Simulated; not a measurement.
Entries from a set of simulations; values are calculated unless marked as measured.

```
! title: AlSiPb (built on the sites of a database entry of SrAlSi): phonons and vibrational spectra
! method: DFT PBEsol, scalar-relativistic, plane waves, PAW
! program: unnamed code
! settings of one run: cutoff 420 eV, 10×10×8 k-mesh, 2×2×2 q-mesh, Methfessel-Paxton occupations, smearing width 0.15 eV
! cost: 2 runs, 83 s in all on 8 threads of Arm Neoverse V2, shared host (the runs of this entry)
! notes: The structure was built from a prototype and need not be the compound’s stable phase. The program’s warnings: eigensolver not converged and vibrations at or below zero. With no gap, or one that is small against the smearing, the frequencies hang on the k mesh and the smearing, most of all near Kohn anomalies. The phonon runs are without spin polarisation, although the cell has an odd electron count. Spin-orbit coupling is left out, which can matter for the heavy elements here. A phonon run warned that its eigensolver left some bands unconverged in a pass. The starting cell was built on a prototype and not taken from a measurement, so the phase need not exist. [rest of the remark cut]
! space group (within 0.01 Å): P-6m2
! volume per atom: 22.6 Å³
! electronic character: no gap on this mesh
! highest optical mode at the zone centre (no LO-TO term): 410 cm⁻¹
! lowest optical zone-centre mode: -27.6 cm⁻¹
! lowest mode on the q mesh (acoustic modes at Γ apart): -87.5 cm⁻¹
! highest frequency on the path or at a solved wavevector: 415 cm⁻¹
! imaginary modes on the 2×2×2 q mesh: yes
CELL_PARAMETERS angstrom
4.25005 0.00000 0.00000
-2.12502 3.68065 0.00000
0.00000 0.00000 4.33723
ATOMIC_POSITIONS crystal
Pb 0.00000 0.00000 0.00000
Al 0.66667 0.33333 0.50000
Si 0.33333 0.66667 0.50000
```

[Logs are printed without paths, hosts, clocks, repeated set-up lines and the standing remarks that a program may print on its own settings, such as how far it seeks lower states.]

[Hosts, paths, dates, database ids (printed as entryN), source tags and the programs' standing remarks are cut or masked in the printed files.]
